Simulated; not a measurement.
Entries from a set of simulations; values are calculated unless marked as measured.

**MgGaSiH (built on the sites of a database entry of SrGaSiH): from the cell to its phonons**

It takes space group P3m1 (No. 156, trigonal). Conventional cell: a = 3.909 Å, b = 3.909 Å, c = 4.673 Å, α = 90.00°, β = 90.00°, γ = 120.00°. Mg has 3 H at 2.29 Å and 3 Si at 2.87 Å nearest. Ga has 1 H at 1.69 Å and 3 Si at 2.40 Å nearest. Si has 3 Ga at 2.40 Å and 3 Mg at 2.87 Å nearest. Nearest to H lie 1 Ga at 1.69 Å. Farther neighbours are not listed.

| Item | Value |
| --- | --- |
| method | DFT PBEsol, scalar-relativistic, plane waves, PAW |
| program | unnamed code |
| settings of one run | cutoff 420 eV, 12×12×8 k-mesh, 3×3×2 q-mesh, Methfessel-Paxton occupations, smearing width 0.15 eV |
| cost | 2 runs, 23 min in all on 4 threads of Arm Neoverse V1, shared host (the runs of this entry) |
| notes | The structure was built from a prototype and need not be the compound’s stable phase. The program’s warnings: eigensolver not converged, phonon interpolation lacks quadrupole term and vibrations at or below zero. With no gap, or one that is small against the smearing, the frequencies hang on the k mesh and the smearing, most of all near Kohn anomalies. A phonon run warned that its eigensolver left some bands unconverged in a pass. The starting cell was built on a prototype and not taken from a measurement, so the phase need not exist. These are harmonic frequencies at zero temperature: anharmonic shifts, linewidths and thermal expansion are left out. |
| space group (within 0.01 Å) | P3m1 |
| volume per atom | 15.5 Å³ |
| electronic character | no gap on this mesh |
| highest optical mode at the zone centre (no LO-TO term) | 1341 cm⁻¹ |
| lowest optical zone-centre mode | 110 cm⁻¹ |
| lowest mode on the q mesh (acoustic modes at Γ apart) | -402 cm⁻¹ |
| highest frequency on the path or at a solved wavevector | 1398 cm⁻¹ |
| imaginary modes on the 3×3×2 q mesh | yes |

Modes are clearly imaginary (beyond 10i cm⁻¹) at 4 of the 6 irreducible wavevectors, most at q = (0.333, 0.333, 0) (402.3i cm⁻¹), so this structure is not a minimum of the energy. The optical modes at Γ span 110 to 1341 cm⁻¹.

[Hosts, paths, dates, database ids (printed as entryN), source tags and the programs' standing remarks are cut or masked in the printed files.]
